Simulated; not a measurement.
**P on Ti(0001): change of the work function**

How does P on the fcc site change the work function of Ti(0001) as the layer fills?

Calculated with an electronic-structure code; plane-wave DFT, PBE, built-in PAW.

## (1) Starting point

The cell holds 4 atoms: 4 Ti. Its edges and angles: a = 2.950 Å, b = 2.950 Å, c = 25.027 Å, α = 90.0°, β = 90.0°, γ = 60.0°. Vacuum lies along c.

## (2) The clean slab

The bare slab comes first, as the zero from which every change is counted. The two lowest layers are held at bulk places and the upper ones relax. The dipole correction removes the false field that a one-sided slab makes across the periodic vacuum, so each face gets a flat vacuum level of its own.

Input file input.yaml:

```yaml
crystal:
  lattice:
    - [2.95, 0.0, 0.0]
    - [1.475, 2.5547749412, 0.0]
    - [0.0, 0.0, 25.0269]
  atoms:
    - { symbol: Ti, position: [0.6666666667, 0.6666666667, 0.3596130564] }
    - { symbol: Ti, position: [0.0, 0.0, 0.4532043521] }
    - { symbol: Ti, position: [0.6666666667, 0.6666666667, 0.5467956479] }
    - { symbol: Ti, position: [0.0, 0.0, 0.6403869436] }
kpoints:
  mp_grid: { grid: [12, 12, 1] }
hamiltonian:
  xc: pbe
scf:
  occupations: { method: fermi_dirac, width: 0.1 }
  convergence: { dr2_threshold: 1.0e-08 }
efield:
  axis: 3
  dipole_correction: true
  ramp_position: 0.97
  ramp_width: 0.06
relax:
  f_tol: 0.02
  max_steps: 60
  constraints: [{ sites: [0, 1] }]
output:
  write_potential: true
  write_density: true
  volumetric_format: npy
```

Command:

```
$ dft run input.yaml --threads 4 --pin off --max-ram 16384MiB --backend cpu --events-out ev --progress --plain --runs-dir out
```

Numbers of over 12 decimals in the logs are rounded to 6 here.

The log of the run:

```text
Engine: dft, aarch64-unknown-linux-gnu
Pseudopotentials: kind: paw
Pseudopotential: Ti, paw, valence charge 12, recommended cutoff 420 eV (normal), Ti.paw
Functional definition: PBE
  parameter kappa = 0.804
  parameter beta = 0.066725
  exchange = pbe_x(kappa = kappa, mu = beta*pi^2/3)
  correlation = pbe_c(beta = beta)
Crystal: 4 atoms, lattice volume = 188.617 Å³
Basis set: ecut = 420 eV, 3611 PW (Γ), exchange–correlation on 40×40×360 points (8 copies of the dense FFT grid, shifted against one another)
Bands: 29, of which v1, the nominal top of the filled ones, is band 24 counted from 1 (23 counted from 0)
Symmetry: 6 space group operations
k-points: 19 of 144 (time reversal used)
Non-local potential: Ti, projectors of the file, l = 0: 3, l = 1: 2, l = 2: 3, l = 3: 1
PAW form: soft (Blöchl's): semilocal exchange-correlation on the pseudo side does not see the compensation charge
PAW one-centre angular grid: Ti, 590 points (default); XC on 64 Gauss nodes
Initial density: superposition of atomic densities (neutral atoms: chi_scale 0, normalization atom), corrected by the library's trained network
Initial wavefunctions: pseudopotential atomic-orbital guess
Functional: x = pbe(κ = 0.804, μ = 0.219515), c = pbe(β = 0.066725)
SCF iter   1: F=—  HF=-9996.827743 eV  |F-HF|=—  |Δ(HF+E_count)|=         —  Δρ=6.22e-3  dr2=3.89e-1  ethr=1.77e-3  p=0.000 e·Å  D=5.72e-14 V/Å  ΔV_dip=-0.00 eV  dr2_dipole=9.47e-6  V_vac-E_F(+/−)=4.09/4.09 eV  ⟨swp⟩=7.0  Hψ=5629  notcnv=0
efield: sawtooth ramp at fractional position 0.9700 (set: `efield.ramp_position`, or a place that a band, a saddle search or an elastic batch's reference lends), width 0.0600; the density the first Hamiltonian is built on has a dipole p = 0.000 e·Å; the dipole correction subtracts the counter field D = 5.72e-14 V/Å, which shifts the + side's vacuum level by -0.00 eV against the − side's; the planar-averaged density in the ramp window peaks in size at 3.0e-5 e/Å³
automatic band count: the SCF goes on with 34 bands, as 29 were too few: the levels above may hold too much charge
preconditioner: auto → LDOS  [metal: Δε(μ)=0.033 eV  Ē_g=2.762 eV  σ=0.100 eV  W_gap=0.08  n_scr=16 (ndim 8)  ℏωp=10.8 eV  f_vac=0.550  D(μ)=8.41/eV (n_scr^D=88)  β→1.0]
SCF iter   2: F=—  HF=-9996.820566 eV  |F-HF|=—  |Δ(HF+E_count)|=   7.18e-3  Δρ=2.07e-3  dr2=1.66e-2  ethr=8.11e-4  p=-0.000 e·Å  D=-3.83e-5 V/Å  ΔV_dip=0.00 eV  dr2_dipole=2.48e-6  V_vac-E_F(+/−)=4.36/4.36 eV  ⟨swp⟩=1.9  Hψ=850  notcnv=0
SCF iter   3: F=—  HF=-9996.820324 eV  |F-HF|=—  |Δ(HF+E_count)|=   2.43e-4  Δρ=7.15e-4  dr2=2.59e-3  ethr=3.45e-5  p=-0.000 e·Å  D=-4.47e-5 V/Å  ΔV_dip=0.00 eV  dr2_dipole=9.85e-8  V_vac-E_F(+/−)=4.36/4.36 eV  ⟨swp⟩=2.1  Hψ=828  notcnv=0
SCF iter   4: F=—  HF=-9996.820197 eV  |F-HF|=—  |Δ(HF+E_count)|=   1.27e-4  Δρ=1.83e-4  dr2=7.43e-5  ethr=5.40e-6  p=-0.000 e·Å  D=-7.22e-6 V/Å  ΔV_dip=0.00 eV  dr2_dipole=6.13e-7  V_vac-E_F(+/−)=4.39/4.39 eV  ⟨swp⟩=2.0  Hψ=788  notcnv=0
SCF iter   5: F=—  HF=-9996.820294 eV  |F-HF|=—  |Δ(HF+E_count)|=   9.74e-5  Δρ=1.05e-4  dr2=4.27e-5  ethr=1.55e-7  p=-0.000 e·Å  D=-6.02e-6 V/Å  ΔV_dip=0.00 eV  dr2_dipole=2.14e-9  V_vac-E_F(+/−)=4.40/4.40 eV  ⟨swp⟩=3.4  Hψ=1271  notcnv=0
SCF iter   6: F=—  HF=-9996.820299 eV  |F-HF|=—  |Δ(HF+E_count)|=   5.17e-6  Δρ=3.45e-5  dr2=6.91e-6  ethr=8.90e-8  p=0.000 e·Å  D=5.34e-6 V/Å  ΔV_dip=-0.00 eV  dr2_dipole=4.49e-12  V_vac-E_F(+/−)=4.41/4.41 eV  ⟨swp⟩=2.2  Hψ=859  notcnv=0
SCF iter   7: F=—  HF=-9996.820326 eV  |F-HF|=—  |Δ(HF+E_count)|=   2.63e-5  Δρ=9.73e-6  dr2=2.31e-7  ethr=1.44e-8  p=0.000 e·Å  D=4.34e-6 V/Å  ΔV_dip=-0.00 eV  dr2_dipole=2.61e-10  V_vac-E_F(+/−)=4.41/4.41 eV  ⟨swp⟩=1.5  Hψ=670  notcnv=0
SCF iter   8: F=—  HF=-9996.820326 eV  |F-HF|=—  |Δ(HF+E_count)|=   3.11e-7  Δρ=4.96e-6  dr2=7.05e-8  ethr=4.82e-10  p=0.000 e·Å  D=3.41e-6 V/Å  ΔV_dip=-0.00 eV  dr2_dipole=1.15e-11  V_vac-E_F(+/−)=4.41/4.41 eV  ⟨swp⟩=3.0  Hψ=1249  notcnv=0
SCF iter   9: F=-9996.820326 eV  HF=-9996.820326 eV  |F-HF|=4.66e-9  |Δ(HF+E_count)|=   1.10e-8  Δρ=1.31e-6  dr2=3.16e-9  ethr=2.08e-11  p=0.000 e·Å  D=1.86e-6 V/Å  ΔV_dip=-0.00 eV  dr2_dipole=2.64e-11  V_vac-E_F(+/−)=4.41/4.41 eV  ⟨swp⟩=7.9  Hψ=4145  notcnv=0
SCF 1 converged in 9 iterations: F = -9996.820326 eV  dr2 = 3.16e-9
  greatest PAW one-centre occupation: 0.999 electrons in one spin orbital (limit 2), on the Ti atom at site 2 (counted from 0), in its partial waves of l = 0
relax step   1: F+E_penalty+E_count = -9996.82032589 eV  Δ(F+E_penalty+E_count) = +0.000e0 eV  max|allowed force component| = 6.136e-1 eV/Å  Δτ_max = 0.0000 Å  (9 SCF iters, accepted)
Bands: 34, of which v1, the nominal top of the filled ones, is band 24 counted from 1 (23 counted from 0)
Initial density: handed on by an earlier stage of this run
Initial wavefunctions: those handed on with the density
SCF iter   1: F=—  HF=-9997.020719 eV  |F-HF|=—  |Δ(HF+E_count)|=         —  Δρ=1.54e-2  dr2=3.23e0  ethr=3.10e-3  p=0.000 e·Å  D=6.90e-7 V/Å  ΔV_dip=-0.00 eV  dr2_dipole=2.03e-1  V_vac-E_F(+/−)=4.45/4.45 eV  ⟨swp⟩=4.8  Hψ=1854  notcnv=0
efield: sawtooth ramp at fractional position 0.9700 (set: `efield.ramp_position`, or a place that a band, a saddle search or an elastic batch's reference lends), width 0.0600; the density the first Hamiltonian is built on has a dipole p = 0.000 e·Å; the dipole correction subtracts the counter field D = 6.90e-7 V/Å, which shifts the + side's vacuum level by -0.00 eV against the − side's; the planar-averaged density in the ramp window peaks in size at 8.7e-6 e/Å³
preconditioner: auto → LDOS  [metal: Δε(μ)=0.006 eV  Ē_g=2.864 eV  σ=0.100 eV  W_gap=0.02  n_scr=16 (ndim 8)  ℏωp=10.8 eV  f_vac=0.560  D(μ)=7.32/eV (n_scr^D=62)  β→1.0]
SCF iter   2: F=—  HF=-9996.896701 eV  |F-HF|=—  |Δ(HF+E_count)|=   1.24e-1  Δρ=7.26e-3  dr2=5.18e-1  ethr=3.10e-3  p=0.018 e·Å  D=1.74e-2 V/Å  ΔV_dip=-0.44 eV  dr2_dipole=8.81e-2  V_vac-E_F(+/−)=4.00/4.43 eV  ⟨swp⟩=2.1  Hψ=1128  notcnv=0
SCF iter   3: F=—  HF=-9996.864918 eV  |F-HF|=—  |Δ(HF+E_count)|=   3.18e-2  Δρ=2.42e-3  dr2=6.44e-2  ethr=1.08e-3  p=0.007 e·Å  D=6.93e-3 V/Å  ΔV_dip=-0.17 eV  dr2_dipole=1.04e-2  V_vac-E_F(+/−)=4.26/4.43 eV  ⟨swp⟩=2.1  Hψ=988  notcnv=0
SCF iter   4: F=—  HF=-9996.859779 eV  |F-HF|=—  |Δ(HF+E_count)|=   5.14e-3  Δρ=9.85e-4  dr2=8.07e-3  ethr=1.34e-4  p=0.007 e·Å  D=6.69e-3 V/Å  ΔV_dip=-0.17 eV  dr2_dipole=2.47e-3  V_vac-E_F(+/−)=4.26/4.43 eV  ⟨swp⟩=2.1  Hψ=974  notcnv=0
SCF iter   5: F=—  HF=-9996.859571 eV  |F-HF|=—  |Δ(HF+E_count)|=   2.08e-4  Δρ=1.72e-4  dr2=9.56e-5  ethr=1.68e-5  p=0.006 e·Å  D=5.68e-3 V/Å  ΔV_dip=-0.14 eV  dr2_dipole=1.68e-5  V_vac-E_F(+/−)=4.29/4.43 eV  ⟨swp⟩=1.9  Hψ=759  notcnv=0
SCF iter   6: F=—  HF=-9996.859598 eV  |F-HF|=—  |Δ(HF+E_count)|=   2.75e-5  Δρ=9.00e-5  dr2=6.59e-5  ethr=1.99e-7  p=0.005 e·Å  D=5.13e-3 V/Å  ΔV_dip=-0.13 eV  dr2_dipole=5.10e-6  V_vac-E_F(+/−)=4.30/4.43 eV  ⟨swp⟩=2.3  Hψ=888  notcnv=0
SCF iter   7: F=—  HF=-9996.859606 eV  |F-HF|=—  |Δ(HF+E_count)|=   8.13e-6  Δρ=5.04e-5  dr2=8.15e-6  ethr=1.37e-7  p=0.005 e·Å  D=4.68e-3 V/Å  ΔV_dip=-0.12 eV  dr2_dipole=1.85e-6  V_vac-E_F(+/−)=4.31/4.43 eV  ⟨swp⟩=1.7  Hψ=678  notcnv=0
SCF iter   8: F=—  HF=-9996.859637 eV  |F-HF|=—  |Δ(HF+E_count)|=   3.11e-5  Δρ=1.65e-5  dr2=1.25e-6  ethr=1.70e-8  p=0.005 e·Å  D=4.37e-3 V/Å  ΔV_dip=-0.11 eV  dr2_dipole=3.61e-8  V_vac-E_F(+/−)=4.32/4.43 eV  ⟨swp⟩=2.5  Hψ=1020  notcnv=0
SCF iter   9: F=—  HF=-9996.859637 eV  |F-HF|=—  |Δ(HF+E_count)|=   1.30e-7  Δρ=6.35e-6  dr2=1.45e-7  ethr=2.60e-9  p=0.004 e·Å  D=4.27e-3 V/Å  ΔV_dip=-0.11 eV  dr2_dipole=6.59e-9  V_vac-E_F(+/−)=4.32/4.43 eV  ⟨swp⟩=2.1  Hψ=814  notcnv=0
SCF iter  10: F=—  HF=-9996.859637 eV  |F-HF|=—  |Δ(HF+E_count)|=   2.23e-8  Δρ=1.77e-6  dr2=1.75e-8  ethr=3.01e-10  p=0.004 e·Å  D=4.25e-3 V/Å  ΔV_dip=-0.11 eV  dr2_dipole=1.63e-9  V_vac-E_F(+/−)=4.32/4.43 eV  ⟨swp⟩=2.6  Hψ=940  notcnv=0
SCF iter  11: F=-9996.859637 eV  HF=-9996.859637 eV  |F-HF|=8.57e-10  |Δ(HF+E_count)|=   7.38e-9  Δρ=6.03e-7  dr2=2.44e-9  ethr=2.08e-11  p=0.004 e·Å  D=4.24e-3 V/Å  ΔV_dip=-0.11 eV  dr2_dipole=4.98e-10  V_vac-E_F(+/−)=4.32/4.43 eV  ⟨swp⟩=9.3  Hψ=3722  notcnv=0
SCF 2 converged in 11 iterations: F = -9996.859637 eV  dr2 = 2.44e-9
  greatest PAW one-centre occupation: 0.999 electrons in one spin orbital (limit 2), on the Ti atom at site 1 (counted from 0), in its partial waves of l = 0
relax step   2: F+E_penalty+E_count = -9996.85963747 eV  Δ(F+E_penalty+E_count) = -3.931e-2 eV  max|allowed force component| = 4.318e-1 eV/Å  Δτ_max = 0.1956 Å  (11 SCF iters, accepted)
iter 1 solved again at ethr=1.59e-3 eV; its pass at ethr=3.10e-3 eV (dr2=7.66e-1 eV) is discarded
SCF iter   1: F=—  HF=-9996.908496 eV  |F-HF|=—  |Δ(HF+E_count)|=         —  Δρ=7.69e-3  dr2=8.62e-1  ethr=1.59e-3  p=0.004 e·Å  D=4.24e-3 V/Å  ΔV_dip=-0.11 eV  dr2_dipole=4.10e-2  V_vac-E_F(+/−)=4.31/4.42 eV  ⟨swp⟩=1.0  Hψ=2302  notcnv=0
efield: sawtooth ramp at fractional position 0.9700 (set: `efield.ramp_position`, or a place that a band, a saddle search or an elastic batch's reference lends), width 0.0600; the density the first Hamiltonian is built on has a dipole p = 0.004 e·Å; the dipole correction subtracts the counter field D = 4.24e-3 V/Å, which shifts the + side's vacuum level by -0.11 eV against the − side's; the planar-averaged density in the ramp window peaks in size at 7.3e-6 e/Å³
preconditioner: auto → LDOS  [metal: Δε(μ)=0.012 eV  Ē_g=2.791 eV  σ=0.100 eV  W_gap=0.03  n_scr=16 (ndim 8)  ℏωp=10.8 eV  f_vac=0.555  D(μ)=7.84/eV (n_scr^D=74)  β→1.0]
SCF iter   2: F=—  HF=-9996.881424 eV  |F-HF|=—  |Δ(HF+E_count)|=   2.71e-2  Δρ=3.90e-3  dr2=1.36e-1  ethr=1.59e-3  p=-0.001 e·Å  D=-1.03e-3 V/Å  ΔV_dip=0.03 eV  dr2_dipole=2.98e-5  V_vac-E_F(+/−)=4.46/4.44 eV  ⟨swp⟩=2.1  Hψ=803  notcnv=0
SCF iter   3: F=—  HF=-9996.876836 eV  |F-HF|=—  |Δ(HF+E_count)|=   4.59e-3  Δρ=1.02e-3  dr2=7.96e-3  ethr=2.84e-4  p=0.001 e·Å  D=1.33e-3 V/Å  ΔV_dip=-0.03 eV  dr2_dipole=4.47e-4  V_vac-E_F(+/−)=4.39/4.43 eV  ⟨swp⟩=2.0  Hψ=893  notcnv=0
SCF iter   4: F=—  HF=-9996.876294 eV  |F-HF|=—  |Δ(HF+E_count)|=   5.42e-4  Δρ=2.15e-4  dr2=1.88e-4  ethr=1.66e-5  p=0.001 e·Å  D=1.32e-3 V/Å  ΔV_dip=-0.03 eV  dr2_dipole=4.33e-5  V_vac-E_F(+/−)=4.39/4.43 eV  ⟨swp⟩=2.0  Hψ=779  notcnv=0
SCF iter   5: F=—  HF=-9996.876314 eV  |F-HF|=—  |Δ(HF+E_count)|=   2.03e-5  Δρ=8.59e-5  dr2=4.19e-5  ethr=3.92e-7  p=0.002 e·Å  D=1.54e-3 V/Å  ΔV_dip=-0.04 eV  dr2_dipole=6.00e-6  V_vac-E_F(+/−)=4.39/4.42 eV  ⟨swp⟩=2.3  Hψ=962  notcnv=0
SCF iter   6: F=—  HF=-9996.876353 eV  |F-HF|=—  |Δ(HF+E_count)|=   3.85e-5  Δρ=3.19e-5  dr2=6.27e-6  ethr=8.73e-8  p=0.002 e·Å  D=1.75e-3 V/Å  ΔV_dip=-0.04 eV  dr2_dipole=2.46e-7  V_vac-E_F(+/−)=4.38/4.42 eV  ⟨swp⟩=2.0  Hψ=789  notcnv=0
SCF iter   7: F=—  HF=-9996.876383 eV  |F-HF|=—  |Δ(HF+E_count)|=   3.04e-5  Δρ=1.32e-5  dr2=9.85e-7  ethr=1.31e-8  p=0.002 e·Å  D=1.88e-3 V/Å  ΔV_dip=-0.05 eV  dr2_dipole=1.33e-7  V_vac-E_F(+/−)=4.38/4.42 eV  ⟨swp⟩=2.1  Hψ=797  notcnv=0
SCF iter   8: F=—  HF=-9996.876384 eV  |F-HF|=—  |Δ(HF+E_count)|=   1.86e-7  Δρ=5.15e-6  dr2=2.26e-7  ethr=2.05e-9  p=0.002 e·Å  D=1.96e-3 V/Å  ΔV_dip=-0.05 eV  dr2_dipole=1.79e-8  V_vac-E_F(+/−)=4.37/4.42 eV  ⟨swp⟩=2.1  Hψ=829  notcnv=0
SCF iter   9: F=-9996.876384 eV  HF=-9996.876384 eV  |F-HF|=5.95e-9  |Δ(HF+E_count)|=   1.34e-8  Δρ=1.63e-6  dr2=7.68e-9  ethr=2.08e-11  p=0.002 e·Å  D=1.99e-3 V/Å  ΔV_dip=-0.05 eV  dr2_dipole=3.83e-10  V_vac-E_F(+/−)=4.37/4.42 eV  ⟨swp⟩=8.6  Hψ=4536  notcnv=0
SCF 3 converged in 9 iterations: F = -9996.876384 eV  dr2 = 7.68e-9
relax step   3: F+E_penalty+E_count = -9996.87638356 eV  Δ(F+E_penalty+E_count) = -1.675e-2 eV  max|allowed force component| = 1.190e-2 eV/Å  Δτ_max = 0.0899 Å  (9 SCF iters, accepted)
NSCF: frozen V_eff on 19 k-points
the band table was solved once a step of the walk had ended and its energy, with any forces and stress, was formed, with the checks that follow a solve (2893 applications of the Hamiltonian). They found nothing against the state; the energy, forces and stress were not computed again (output.eigenvalues in the input reference)
WARN: The input density's exchange-correlation potential varies sharply where the density is thin. Do not read a vacuum level from v_tot or v_xc, or from such a field of the output density. On a cell that repeats whose density bears no net charge and no dipole along the vacuum's axis use v_es (v_loc + v_h of the components); under efield.dipole_correction with no amplitude use v_es + v_field, which holds any external [...]
SCF converged after 9 iterations
Free energy (F): -9996.876384 eV
Harris-Foulkes:  -9996.876384 eV  (|F-HF|=5.95e-9)
Internal energy: -9996.623465 eV  (E = F + TS)
E sigma→0 (E₀):  -9996.749924 eV
Entropy (-TS):   -0.252919 eV (-63.230 meV/atom)
Fermi energy:    2.290332 eV
Dipole field:    D = 0.002018 V/Å  (p = 0.002104 e·Å, saw-weighted, corrected)
Work function:   Φ+ = 4.3729 eV   Φ− = 4.4234 eV
Levels:          The Fermi level and band energies are counted from a zero that moves with the ramp; work functions are not
--- Per-component energies (eV) ---
  E_band       = -1160.708086
  E_kinetic    = 1085.706683
  E_local      = -50168.131695  (includes V_loc(G=0)·N_el)
  E_nonlocal   = 34.277157
  E_hartree    = 24527.751569
  E_xc         = -386.964372
  E_vxc        = -483.802244  (∫ρ·V_xc dr)
  E_paw        = -4190.770097  (= ΣΔE_a)
  E_vpaw       = -684.249600  (= ΣTr[D̂ρ^β])
  E_aug_tail   = 0.000492  (compensation charges beyond the density's cutoff)
  E_efield     = 0.000002  (sawtooth field / dipole correction)
  E_vefield    = 0.000915  (∫n·V_field dr)
  E_ewald      = 19101.506797
  E_smearing   = -0.252919  (= −TS)
  E_closure    = -0.000000  (closes the sum)
  Σ components = -9996.876384   (vs F -9996.876384, Δ=0.00e0)
--- Forces (eV/Å), atoms counted from 1 ---
  atom   1  Ti     0.00000000     0.00000000     0.60717096
  atom   2  Ti     0.00000000    -0.00000000    -0.58698495
  atom   3  Ti     0.00000000     0.00000000    -0.00824482
  atom   4  Ti    -0.00000000    -0.00000000    -0.01190260
  max |Σ_I F_I| component: 3.86e-5 eV/Å
--- Band table (eV; the first three rows and the last of 19) ---
  k-point 0: bands = [... 20 lower, 2.0512, 2.2819, 2.7160, 2.7943, 2.9364, 2.9364, 3.0094, 3.0094, ... 6 higher]
  k-point 1: bands = [... 20 lower, 1.9894, 2.2496, 2.5399, 2.6448, 2.8456, 2.9373, 3.0405, 3.0898, ... 6 higher]
  k-point 2: bands = [... 20 lower, 1.7486, 2.0197, 2.1514, 2.4575, 2.5617, 2.7274, 3.0024, 3.2370, ... 6 higher]
  k-point 18: bands = [... 20 lower, 1.1279, 1.5089, 1.5929, 2.2386, 2.2466, 2.3803, 2.4174, 2.5706, ... 6 higher]
--- Relaxed structure (3 steps of the walk, 3 accepted, 0 SCFs on fresh bases) ---
  F+E_penalty+E_count = -9996.87638356 eV   max|allowed force component| = 1.190e-2 eV/Å
  atoms:
    - { symbol: Ti, position: [0.666667, 0.666667, 0.3596130564] }
    - { symbol: Ti, position: [0.0, 0.0, 0.4532043521] }
    - { symbol: Ti, position: [0.666667, 0.666667, 0.549513] }
    - { symbol: Ti, position: [0, 0, 0.636167] }
```

The job ended after 10 s (4 threads of Arm Neoverse V1, shared host; peak memory 0.51 GiB).

Relaxation path:

| step | energy less that of the first step (eV) | largest force component (eV/Å) |
| --- | --- | --- |
| 1 | 0.0000 | 0.6136 |
| 2 | -0.0393 | 0.4318 |
| 3 | -0.0561 | 0.0119 |

Forces are held to the 6 operations that the run works with; a distortion that breaks them can't arise in this run.

The atoms that moved most (Å):

| atom | dx | dy | dz | length |
| --- | --- | --- | --- | --- |
| Ti4 | 0.000 | 0.000 | -0.106 | 0.106 |
| Ti3 | 0.000 | 0.000 | 0.068 | 0.068 |

Final coordinates:

```cif
data_structure
_symmetry_space_group_name_H-M 'P 1'
_symmetry_Int_Tables_number 1
_cell_length_a 2.9500
_cell_length_b 2.9500
_cell_length_c 25.0269
_cell_angle_alpha 90.000
_cell_angle_beta 90.000
_cell_angle_gamma 60.000
_cell_volume 188.62
loop_
_atom_site_label
_atom_site_type_symbol
_atom_site_fract_x
_atom_site_fract_y
_atom_site_fract_z
_atom_site_occupancy
Ti1 Ti 0.66667 0.66667 0.35961 1
Ti2 Ti 0.00000 0.00000 0.45320 1
Ti3 Ti 0.66667 0.66667 0.54951 1
Ti4 Ti 0.00000 0.00000 0.63617 1
```

Numbers from this step:

```yaml
energy_at_zero_smearing: -9996.7499 eV
work_function_upper_face: 4.373 eV
work_function_lower_face: 4.423 eV
dipole_along_the_normal: 0.002104 e·Å
step_between_the_vacuum_levels: -0.05051 eV
```

Running mean over 2.342 Å of the planar mean; the ramp of the sawtooth is left out. The electron's electrostatic potential energy less the Fermi level by z:

| z (Å) | electron's electrostatic potential energy less the Fermi level (eV) |
| --- | --- |
| 3.5 | 4.42 |
| 4.0 | 4.42 |
| 4.5 | 4.42 |
| 5.0 | 4.40 |
| 5.5 | 4.36 |
| 6.0 | 4.24 |
| 6.5 | 3.89 |
| 7.0 | 2.89 |
| 7.5 | 0.393 |
| 8.0 | -3.13 |
| 8.5 | -5.88 |
| 9.0 | -6.74 |
| 9.5 | -6.71 |
| 10.0 | -6.59 |
| 10.5 | -6.56 |
| 11.0 | -6.58 |
| 11.5 | -6.56 |
| 12.0 | -6.38 |
| 12.5 | -6.24 |
| 13.0 | -6.32 |
| 13.5 | -6.57 |
| 14.0 | -6.94 |
| 14.5 | -7.53 |
| 15.0 | -7.68 |
| 15.5 | -7.32 |
| 16.0 | -6.81 |
| 16.5 | -5.57 |
| 17.0 | -2.61 |
| 17.5 | 0.849 |
| 18.0 | 3.07 |
| 18.5 | 3.92 |
| 19.0 | 4.22 |
| 19.5 | 4.32 |
| 20.0 | 4.36 |
| 20.5 | 4.37 |
| 21.0 | 4.37 |
| 21.5 | 4.37 |

The relaxation took 3 steps and lowered the energy by 0.056 eV; the largest force on the free atoms ends at 0.012 eV/Å.

The work function of the upper face is 4.37 eV.

(Part 1 of 4 ends here.)

[Logs are printed without paths, hosts, clocks, repeated set-up lines and the standing remarks that a program may print on its own settings, such as how far it seeks lower states.]

[Hosts, paths, dates, database ids (printed as entryN), source tags and the programs' standing remarks are cut or masked in the printed files.]

[Maps of the electrostatic potential energy from the program leave out the sawtooth potential of an applied field or a dipole correction, so their vacuum need not be flat; planar profiles and work functions include it.]
